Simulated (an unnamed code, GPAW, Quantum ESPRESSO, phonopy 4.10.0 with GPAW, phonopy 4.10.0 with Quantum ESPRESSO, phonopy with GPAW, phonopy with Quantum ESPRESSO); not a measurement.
# SrV (Pm-3m): what a setting does to phonons from forces

Aim: how the phonons of SrV (Pm-3m) from displaced cells move with one setting.

Program: Quantum ESPRESSO 7.5. Level of theory: DFT PBE, plane waves, GBRV ultrasoft pseudopotentials (first level). Results are calculated unless marked as measured.

The structure was built from a prototype and need not be the compound's stable phase.

**1. Starting point**

Symmetry: Pm-3m, No. 221, cubic system. The conventional cell has a = 4.026 Å, b = 4.026 Å, c = 4.026 Å, α = 90.00°, β = 90.00°, γ = 90.00°. Nearest to Sr lie 8 V at 3.49 Å. V has 8 Sr at 3.49 Å nearest. Farther neighbours are not listed.

**2. A first look**

A cheap run with smearing and empty bands tells whether the crystal has a gap, which sets the smearing width and the k meshes later on.

This step: DFT PBE, scalar-relativistic, plane waves, PAW; PAW set soft_1 (unnamed code).

File input.yaml:

```yaml
crystal:
  lattice:
    - [4.02618241, 0.0, 0.0]
    - [0.0, 4.02618241, 0.0]
    - [0.0, 0.0, 4.02618241]
  atoms:
    - { symbol: Sr, position: [0.0, 0.0, 0.0] }
    - { symbol: V, position: [0.5, 0.5, 0.5] }
kpoints:
  mp_grid: { grid: [4, 4, 4] }
hamiltonian:
  xc: pbe
  pseudopotentials: { kind: paw, paw: { folder: soft_1 } }
scf:
  occupations: { method: gaussian, width: 0.1 }
output:
  forces: true
  stress: true
  eigenvalues: true
```

Launch:

```bash
> dft run input.yaml --threads 2 --pin off --max-ram 5120MiB --backend cpu --events-out ev --progress --plain --runs-dir out
```

Numbers of over 12 decimals in the logs are rounded to 6 here.

The log of the run:

```text
Engine: dft, aarch64-unknown-linux-gnu
Pseudopotentials: kind: paw
Pseudopotential: Sr, paw, valence charge 10, recommended cutoff 420 eV (normal), soft_1/Sr.paw
Pseudopotential: V, paw, valence charge 13, recommended cutoff 420 eV (normal), soft_1/V.paw
Functional definition: PBE
  parameter kappa = 0.804
  parameter beta = 0.066725
  exchange = pbe_x(kappa = kappa, mu = beta*pi^2/3)
  correlation = pbe_c(beta = beta)
Crystal: 2 atoms, lattice volume = 65.265 Å³
Basis set: ecut = 420 eV, 1309 PW (Γ), exchange–correlation on 54×54×54 points (8 copies of the dense FFT grid, shifted against one another)
Bands: 16, of which v1, the nominal top of the filled ones, is band 12 counted from 1 (11 counted from 0)
Symmetry: 48 space group operations
Space group: Pm-3m (ITA 221), of the structure as read, at distance tolerance 4.0e-5 Å
k-points: 10 of 64
Non-local potential: Sr, projectors of the file, l = 0: 3, l = 1: 2, l = 2: 2
[...]
E_aug_tail   = 0.001037  (compensation charges beyond the density's cutoff)
  E_ewald      = -1737.708065
  E_smearing   = -0.041013  (= −TS)
  E_closure    = 0.000000  (closes the sum)
  Σ components = -6453.437015   (vs F -6453.437015, Δ=0.00e0)
--- Forces (eV/Å), atoms counted from 1 ---
  atom   1  Sr     0.00000000    -0.00000000    -0.00000000
  atom   2  V      0.00000000    -0.00000000     0.00000000
  max |Σ_I F_I| component: 3.17e-29 eV/Å
--- Stress (GPa, compression-positive) ---
       -4.364370       0.000000       0.000000
        0.000000      -4.364370       0.000000
        0.000000       0.000000      -4.364370
  P = ⅓ Tr σ = -4.3644 GPa (-43.644 kbar)
--- Band table (eV; the first three rows and the last of 10) ---
  k-point 0: bands = [... 8 lower, 3.0598, 6.4363, 6.4363, 7.6972, 7.6972, 7.6972, 10.2453, 10.2453]
  k-point 1: bands = [... 8 lower, 3.7849, 6.5664, 6.6861, 7.6186, 7.6186, 7.7583, 9.3294, 9.9398]
  k-point 2: bands = [... 8 lower, 5.4169, 5.7091, 7.0049, 7.5476, 7.5476, 7.8218, 8.2174, 9.5478]
  k-point 9: bands = [... 8 lower, 7.0873, 7.0873, 7.0873, 7.4857, 7.4857, 7.4857, 8.0918, 8.0918]
[key lines of the parts left out:]
SCF converged after 8 iterations
Free energy (F): -6453.437015 eV
Fermi energy:    7.285487 eV
```

Wall time 1 s (2 threads of Arm Neoverse V1, shared host); peak memory 0.28 GiB.

Worked out from the results:

```
pressure          : -4.364 GPa
volume per atom   : 32.63 Å³
gap on the k-mesh : 0 eV
```

No gap opens on this mesh, so smearing is kept; the start stands at -4.4 GPa.

**3. Relaxing the cell, Quantum ESPRESSO PBE**

A level has its own equilibrium cell, which is sought here; levels that aren't relaxed below take the first one's cell. Plane waves with GBRV ultrasoft potentials: the basis doesn't move with the atoms and converges with the cutoff.

This step: DFT PBE, plane waves, GBRV ultrasoft pseudopotentials (Quantum ESPRESSO 7.5).

File relax.py:

```python
import os
import numpy as np
from ase.io import read, write
from ase.calculators.espresso import Espresso, EspressoProfile
from ase.constraints import FixSymmetry
from ase.optimize import BFGS
from ase.filters import FrechetCellFilter

def calculator(label):
    return Espresso(profile=EspressoProfile(command='mpirun -n 2 pw.x -nk 2', pseudo_dir=os.path.abspath('pseudo')), directory=label,
                    pseudopotentials={'Sr': 'Sr.upf', 'V': 'V.upf'}, kpts=(10, 10, 10),
                    input_data=dict(ecutwfc=54.0, ecutrho=324.0, occupations='smearing', smearing='fd', degauss=0.00735, conv_thr=1e-10,
                                    mixing_beta=0.7, electron_maxstep=200, tprnfor=True, tstress=True))

atoms = read('POSCAR')
atoms.set_constraint(FixSymmetry(atoms, symprec=1e-3))
atoms.calc = calculator('relax')
opt = BFGS(FrechetCellFilter(atoms), trajectory='relax.traj')
if not opt.run(fmax=0.002, steps=80):
    raise RuntimeError('relaxation not converged')
print('cell', atoms.cell.cellpar().round(4), 'volume per atom', round(atoms.get_volume() / len(atoms), 4))
```

File POSCAR:

```
Sr V 
 1.0000000000000000
     4.0261824099999997    0.0000000000000000    0.0000000000000000
     0.0000000000000000    4.0261824099999997    0.0000000000000000
     0.0000000000000000    0.0000000000000000    4.0261824099999997
 Sr  V  
   1   1
Direct
  0.0000000000000000  0.0000000000000000  0.0000000000000000
  0.5000000000000000  0.5000000000000000  0.5000000000000000
```

Launch:

```bash
> python relax.py
```

The log of the run:

```text
[clock times left out]
Step          Energy          fmax
BFGS:    0    -2925.082675        0.800189
BFGS:    1    -2925.108887        0.730567
BFGS:    2    -2925.226833        0.103798
BFGS:    3    -2925.228962        0.009913
BFGS:    4    -2925.228980        0.000025
cell [ 3.796  3.796  3.796 90.    90.    90.   ] volume per atom 27.3486
```

The steps of the relaxation:

| step | energy less that of the first step (eV) | volume (Å³) |
| --- | --- | --- |
| 1 | 0.0000 | 65.26 |
| 2 | -0.0262 | 64.16 |
| 3 | -0.1442 | 53.59 |
| 4 | -0.1463 | 54.80 |
| 5 | -0.1463 | 54.70 |

| conventional cell, symmetrised | before | after | change |
| --- | --- | --- | --- |
| a (Å) | 4.026 | 3.796 | -5.7 % |
| b (Å) | 4.026 | 3.796 | -5.7 % |
| c (Å) | 4.026 | 3.796 | -5.7 % |
| volume (Å³/atom) | 32.63 | 27.35 | -16.2 % |

The relaxed structure:

```
CELL_PARAMETERS angstrom
3.79596 0.00000 0.00000
0.00000 3.79596 0.00000
0.00000 0.00000 3.79596
ATOMIC_POSITIONS crystal
Sr 0.00000 0.00000 0.00000
V 0.50000 0.50000 0.50000
```

Numbers from this step:

```
volume per atom : 27.35 Å³
```

The cutoff is raised for this step, since the stress converges more slowly than the forces and a low one would shrink the cell.

**4. Displaced cells, Quantum ESPRESSO PBE (own cell)**

At the zone centre all cells move alike, so single atoms of the unit cell are moved, by 0.02 Å along the few directions that symmetry leaves unlike. A plane-wave run of another program serves as the yardstick of the series.

File forces.py:

```python
import os
import numpy as np
from ase.io import read, write
from ase.calculators.espresso import Espresso, EspressoProfile
from glob import glob

def calculator(label):
    return Espresso(profile=EspressoProfile(command='mpirun -n 2 pw.x -nk 2', pseudo_dir=os.path.abspath('pseudo')), directory=label,
                    pseudopotentials={'Sr': 'Sr.upf', 'V': 'V.upf'}, kpts=(10, 10, 10),
                    input_data=dict(ecutwfc=40.0, ecutrho=240.0, occupations='smearing', smearing='fd', degauss=0.00735, conv_thr=1e-10,
                                    mixing_beta=0.7, electron_maxstep=200, tprnfor=True, tstress=False))

forces = []
for name in sorted(glob('POSCAR-*')):
    atoms = read(name, format='vasp')
    atoms.calc = calculator(name.replace('POSCAR', 'disp'))
    forces.append(atoms.get_forces())
    print(name, 'energy', round(atoms.get_potential_energy(), 6), 'eV  largest force', round(float(abs(forces[-1]).max()), 5), 'eV/A', flush=True)
np.save('forces.npy', np.array(forces))
```

File POSCAR:

```
Sr V 
 1.0000000000000000
     3.7959621999999991    0.0000000000000000    0.0000000000000000
     0.0000000000000000    3.7959621999999991    0.0000000000000000
     0.0000000000000000    0.0000000000000000    3.7959621999999991
 Sr  V  
   1   1
Direct
  0.0000000000000000  0.0000000000000000  0.0000000000000000
  0.5000000000000000  0.5000000000000000  0.5000000000000000
```

File displace.py:

```python
import phonopy
from phonopy.interface.calculator import read_crystal_structure, write_supercells_with_displacements

cell, info = read_crystal_structure('POSCAR', interface_mode='vasp')
ph = phonopy.Phonopy(cell, supercell_matrix=[1, 1, 1], primitive_matrix='P')
ph.generate_displacements(distance=0.02)
write_supercells_with_displacements('vasp', ph.supercell, ph.supercells_with_displacements)
ph.save('phonopy_disp.yaml')
print(len(ph.supercells_with_displacements), 'displaced supercells of', len(ph.supercell), 'atoms')
```

Launch:

```bash
> python displace.py
> python forces.py
```

The log of the run:

```text
POSCAR-001 energy -2925.225999 eV  largest force 0.06639 eV/A
POSCAR-002 energy -2925.225998 eV  largest force 0.06643 eV/A
```

The largest force component is 0.066 eV/Å. The forces are taken at 40 Ry, well under the cutoff of the relaxation, so they carry a larger basis error.

**5. Force constants by phonopy, Quantum ESPRESSO PBE (own cell)**

Forces over shifts give the constants, symmetry fills in the rest, and the drift of the forces is removed so that the acoustic modes vanish at Γ.

File phonons.py:

```python
import numpy as np
import phonopy

ph = phonopy.load('phonopy_disp.yaml', produce_fc=False, is_nac=False)
f = np.load('forces.npy')
ph.forces = f - f.mean(axis=1, keepdims=True)
ph.produce_force_constants()
ph.symmetrize_force_constants()
ph.run_qpoints([[0, 0, 0]])
print('THz', np.round(ph.qpoints.frequencies[0], 3))
ph.set_irreps([0, 0, 0], degeneracy_tolerance=0.05)
ph.show_irreps()
```

Launch:

```bash
> python phonons.py
```

The log of the run:

```text
THz [-0.    -0.    -0.     5.019  5.019  5.019]

-------------------------------
  Irreducible representations
-------------------------------
q-point: [0. 0. 0.]
Point group: m-3m
Point group at q-point: m-3m

Original rotation matrices:

     1         2         3         4         5         6
 --------  --------  --------  --------  --------  --------
  1  0  0  -1  0  0   0 -1  0   0  1  0  -1  0  0   1  0  0
  0  1  0   0 -1  0   1  0  0  -1  0  0   0 -1  0   0  1  0
  0  0  1   0  0 -1   0  0  1   0  0 -1   0  0  1   0  0 -1

     7         8         9        10        11        12
 --------  --------  --------  --------  --------  --------
  0  1  0   0 -1  0   1  0  0  -1  0  0   0 -1  0   0  1  0
 -1  0  0   1  0  0   0 -1  0   0  1  0  -1  0  0   1  0  0
  0  0  1   0  0 -1   0  0 -1   0  0  1   0  0 -1   0  0  1

    13        14        15        16        17        18
 --------  --------  --------  --------  --------  --------
 -1  0  0   1  0  0   0  1  0   0 -1  0   0  0  1   0  0 -1
  0  1  0   0 -1  0   1  0  0  -1  0  0   1  0  0  -1  0  0
  0  0 -1   0  0  1   0  0 -1   0  0  1   0  1  0   0 -1  0

    19        20        21        22        23        24
 --------  --------  --------  --------  --------  --------
  0  0  1   0  0 -1   0  0  1   0  0 -1   0  0  1   0  0 -1
  0 -1  0   0  1  0  -1  0  0   1  0  0   0  1  0   0 -1  0
  1  0  0  -1  0  0   0 -1  0   0  1  0  -1  0  0   1  0  0

    25        26        27        28        29        30
 --------  --------  --------  --------  --------  --------
  0  0 -1   0  0  1   0  0 -1   0  0  1   0  0 -1   0  0  1
  1  0  0  -1  0  0   0 -1  0   0  1  0  -1  0  0   1  0  0
  0 -1  0   0  1  0  -1  0  0   1  0  0   0  1  0   0 -1  0

    31        32        33        34        35        36
 --------  --------  --------  --------  --------  --------
  0  0 -1   0  0  1   0  1  0   0 -1  0   1  0  0  -1  0  0
[...]
37        38        39        40        41        42
 --------  --------  --------  --------  --------  --------
[...]
43        44        45        46        47        48
 --------  --------  --------  --------  --------  --------
[...]
Transformation matrix:

 1.000  0.000  0.000
 0.000  1.000  0.000
 0.000  0.000  1.000

Rotation matrices after transformation matrix:

     E         i        C4        S4       C4^2       sgh
 --------  --------  --------  --------  --------  --------
[...]
C4        S4       C4^2       sgh       C2        sgd
 --------  --------  --------  --------  --------  --------
[...]
C4^2       sgh       C2        sgd       C3        S6
 --------  --------  --------  --------  --------  --------
[...]
C2        sgd       C3        S6        C4        S4
 --------  --------  --------  --------  --------  --------
[...]
C3        S6        C2        sgd       C3        S6
 --------  --------  --------  --------  --------  --------
[...]
C4        S4        C3        S6        C4        S4
 --------  --------  --------  --------  --------  --------
[...]
0  1  0   0 -1  0   0  0  1   0  0 -1   0  0  1   0  0 -1
  1  0  0  -1  0  0   1  0  0  -1  0  0   0 -1  0   0  1  0

    C3        S6        C2        sgd       C3        S6
 --------  --------  --------  --------  --------  --------
  0 -1  0   0  1  0  -1  0  0   1  0  0   0 -1  0   0  1  0
  0  0  1   0  0 -1   0  0  1   0  0 -1   0  0 -1   0  0  1
 -1  0  0   1  0  0   0  1  0   0 -1  0   1  0  0  -1  0  0

    C2        sgd       C3        S6        C4        S4
 --------  --------  --------  --------  --------  --------
 -1  0  0   1  0  0   0  1  0   0 -1  0   1  0  0  -1  0  0
  0  0 -1   0  0  1   0  0 -1   0  0  1   0  0 -1   0  0  1
  0 -1  0   0  1  0  -1  0  0   1  0  0   0  1  0   0 -1  0

Character table:

  1 (  -0.000): T1u
    ( 3,   0.0) ( 3, 180.0) ( 1,   0.0) ( 1, 180.0) ( 1, 180.0) ( 1,   0.0)
    ( 1,   0.0) ( 1, 180.0) ( 1, 180.0) ( 1,   0.0) ( 1, 180.0) ( 1,   0.0)
    ( 1, 180.0) ( 1,   0.0) ( 1, 180.0) ( 1,   0.0) ( 0,   0.0) ( 0,   0.0)
    ( 1, 180.0) ( 1,   0.0) ( 0,   0.0) ( 0,   0.0) ( 1,   0.0) ( 1, 180.0)
    ( 0,   0.0) ( 0,   0.0) ( 1, 180.0) ( 1,   0.0) ( 0,   0.0) ( 0,   0.0)
    ( 1,   0.0) ( 1, 180.0) ( 0,   0.0) ( 0,   0.0) ( 1,   0.0) ( 1, 180.0)
    ( 0,   0.0) ( 0,   0.0) ( 1, 180.0) ( 1,   0.0) ( 0,   0.0) ( 0,   0.0)
    ( 1, 180.0) ( 1,   0.0) ( 0,   0.0) ( 0,   0.0) ( 1,   0.0) ( 1, 180.0)

  4 (   5.019): T1u
    ( 3,   0.0) ( 3, 180.0) ( 1,   0.0) ( 1, 180.0) ( 1, 180.0) ( 1,   0.0)
    ( 1,   0.0) ( 1, 180.0) ( 1, 180.0) ( 1,   0.0) ( 1, 180.0) ( 1,   0.0)
    ( 1, 180.0) ( 1,   0.0) ( 1, 180.0) ( 1,   0.0) ( 0,   0.0) ( 0,   0.0)
    ( 1, 180.0) ( 1,   0.0) ( 0,   0.0) ( 0,   0.0) ( 1,   0.0) ( 1, 180.0)
    ( 0,   0.0) ( 0,   0.0) ( 1, 180.0) ( 1,   0.0) ( 0,   0.0) ( 0,   0.0)
    ( 1,   0.0) ( 1, 180.0) ( 0,   0.0) ( 0,   0.0) ( 1,   0.0) ( 1, 180.0)
    ( 0,   0.0) ( 0,   0.0) ( 1, 180.0) ( 1,   0.0) ( 0,   0.0) ( 0,   0.0)
    ( 1, 180.0) ( 1,   0.0) ( 0,   0.0) ( 0,   0.0) ( 1,   0.0) ( 1, 180.0)
```

Numbers from this step:

```
highest optical zone-centre mode (no LO-TO term) : 167.4 cm⁻¹
lowest optical zone-centre mode                  : 167.4 cm⁻¹
```

No LO-TO term; unit eigenvectors of the mass-weighted matrix. The modes at Γ (shares of kinetic energy by element, %):

| mode | frequency (cm⁻¹) | symmetry | Sr % | V % |
| --- | --- | --- | --- | --- |
| 1 | 0.0 | T1u | 63 | 37 |
| 2 | 0.0 | T1u | 63 | 37 |
| 3 | 0.0 | T1u | 63 | 37 |
| 4 | 167.4 | T1u | 37 | 63 |
| 5 | 167.4 | T1u | 37 | 63 |
| 6 | 167.4 | T1u | 37 | 63 |

Displacements in mode 4 (167.4 cm⁻¹), the largest set to 1:
```
Sr1  0.00  0.00 -0.58
V2   0.00  0.00  1.00
```

The lowest optical mode at Γ lies at 167 cm⁻¹.

**6. Forces on displaced atoms, smearing 0.1 eV**

Smearing blurs the Fermi surface: a wide one hides anomalies, a narrow one needs more k-points. Plane waves don't move with the atoms and converge with the cutoff; the PAW setups add fixed atomic parts.

This step: DFT PBE, scalar-relativistic, plane waves, GPAW PAW setups (GPAW 26.7.0).

File forces.py:

```python
import os
import numpy as np
from ase.io import read, write
from gpaw import GPAW, PW, FermiDirac
from glob import glob
from ase.parallel import parprint, world

def calculator(label):
    return GPAW(mode=PW(500), xc='PBE', kpts={'size': (12, 12, 12), 'gamma': True}, occupations=FermiDirac(0.1),
                convergence={'forces': 1e-4, 'density': 1e-7}, maxiter=200, txt=label + '.txt')

forces = []
for name in sorted(glob('POSCAR-*')):
    atoms = read(name, format='vasp')
    atoms.calc = calculator(name.replace('POSCAR', 'disp'))
    forces.append(atoms.get_forces())
    parprint(name, 'energy', round(atoms.get_potential_energy(), 6), 'eV  largest force', round(float(abs(forces[-1]).max()), 5), 'eV/A', flush=True)
if world.rank == 0:
    np.save('forces.npy', np.array(forces))
```

POSCAR is that of step 4.

displace.py is that of step 4.

Launch:

```bash
> python displace.py
> mpirun -n 2 gpaw python forces.py
```

The log of the run:

```text
POSCAR-001 energy -7.079939 eV  largest force 0.06729 eV/A
POSCAR-002 energy -7.079939 eV  largest force 0.06729 eV/A
```

The largest force component is 0.067 eV/Å.

**7. Force constants by phonopy, smearing 0.1 eV**

phonons.py is that of step 5.

Launch:

```bash
> python phonons.py
```

The log of the run:

```text
THz [-0.    -0.     0.     5.052  5.052  5.052]

-------------------------------
  Irreducible representations
-------------------------------
q-point: [0. 0. 0.]
Point group: m-3m
Point group at q-point: m-3m

Original rotation matrices:

     1         2         3         4         5         6
 --------  --------  --------  --------  --------  --------
  1  0  0  -1  0  0   0 -1  0   0  1  0  -1  0  0   1  0  0
  0  1  0   0 -1  0   1  0  0  -1  0  0   0 -1  0   0  1  0
  0  0  1   0  0 -1   0  0  1   0  0 -1   0  0  1   0  0 -1

     7         8         9        10        11        12
 --------  --------  --------  --------  --------  --------
[...]
13        14        15        16        17        18
 --------  --------  --------  --------  --------  --------
[...]
37        38        39        40        41        42
[...]
43        44        45        46        47        48
[...]
Transformation matrix:

 1.000  0.000  0.000
 0.000  1.000  0.000
 0.000  0.000  1.000

[...]
C4        S4       C4^2       sgh       C2        sgd
[...]
C4^2       sgh       C2        sgd       C3        S6
[...]
C2        sgd       C3        S6        C4        S4
[...]
C3        S6        C2        sgd       C3        S6
[...]
C4        S4        C3        S6        C4        S4
[...]
C3        S6        C2        sgd       C3        S6
 --------  --------  --------  --------  --------  --------
[...]
C2        sgd       C3        S6        C4        S4
 --------  --------  --------  --------  --------  --------
[...]
0  0 -1   0  0  1   0  0 -1   0  0  1   0  0 -1   0  0  1
  0 -1  0   0  1  0  -1  0  0   1  0  0   0  1  0   0 -1  0

Character table:

  1 (   0.000): T1u
    ( 3,   0.0) ( 3, 180.0) ( 1,   0.0) ( 1, 180.0) ( 1, 180.0) ( 1,   0.0)
    ( 1,   0.0) ( 1, 180.0) ( 1, 180.0) ( 1,   0.0) ( 1, 180.0) ( 1,   0.0)
    ( 1, 180.0) ( 1,   0.0) ( 1, 180.0) ( 1,   0.0) ( 0,   0.0) ( 0,   0.0)
[...]
4 (   5.052): T1u
[...]
( 0,   0.0) ( 0,   0.0) ( 1, 180.0) ( 1,   0.0) ( 0,   0.0) ( 0,   0.0)
    ( 1, 180.0) ( 1,   0.0) ( 0,   0.0) ( 0,   0.0) ( 1,   0.0) ( 1, 180.0)
```

The highest optical mode goes from 167.4 cm⁻¹ in the first run to 168.5 cm⁻¹ in the same cell.

**8. Side by side: Quantum ESPRESSO PBE GBRV ultrasoft 40 (own cell) and GPAW PBE 500, width 0.1 eV**

Modes are matched by rank at each shared wavevector, so modes of unlike symmetry can be paired where their order differs.

Worked out from the results:

```yaml
root_mean_square_difference: 1.11 cm⁻¹
largest_difference: 1.11 cm⁻¹
```

Mode numbers are those of the first run; the acoustic modes at Γ are left out. Frequencies side by side, by row:

| q (reciprocal lattice) | mode | Quantum ESPRESSO PBE GBRV ultrasoft 40 (own cell) (cm⁻¹) | GPAW PBE 500, width 0.1 eV (cm⁻¹) |
| --- | --- | --- | --- |
| 0 0 0 | 4 | 167.4 | 168.5 |
| 0 0 0 | 5 | 167.4 | 168.5 |
| 0 0 0 | 6 | 167.4 | 168.5 |

The largest difference on the solved modes is 1.11 cm⁻¹, 0.66 % of the first level's highest frequency.

**9. Displaced cells, smearing 0.02 eV**

forces.py: that of step 6 with these lines changed.

```diff
@@ -8,3 +8,3 @@
 def calculator(label):
-    return GPAW(mode=PW(500), xc='PBE', kpts={'size': (12, 12, 12), 'gamma': True}, occupations=FermiDirac(0.1),
+    return GPAW(mode=PW(500), xc='PBE', kpts={'size': (12, 12, 12), 'gamma': True}, occupations=FermiDirac(0.02),
                 convergence={'forces': 1e-4, 'density': 1e-7}, maxiter=200, txt=label + '.txt')
```

POSCAR is that of step 6.

displace.py is that of step 6.

Launch:

```bash
> python displace.py
> mpirun -n 2 gpaw python forces.py
```

The log of the run:

```text
POSCAR-001 energy -7.072755 eV  largest force 0.07019 eV/A
POSCAR-002 energy -7.072756 eV  largest force 0.07019 eV/A
```

The largest force component is 0.070 eV/Å.

[end of part 1 of 2]

[Host names and launcher messages were left out of these logs when they were recorded.]

[Logs are printed without paths, hosts, clocks, repeated set-up lines and the standing remarks that a program may print on its own settings, such as how far it seeks lower states.]

[Hosts, paths, dates, database ids (printed as entryN), source tags and the programs' standing remarks are cut or masked in the printed files.]
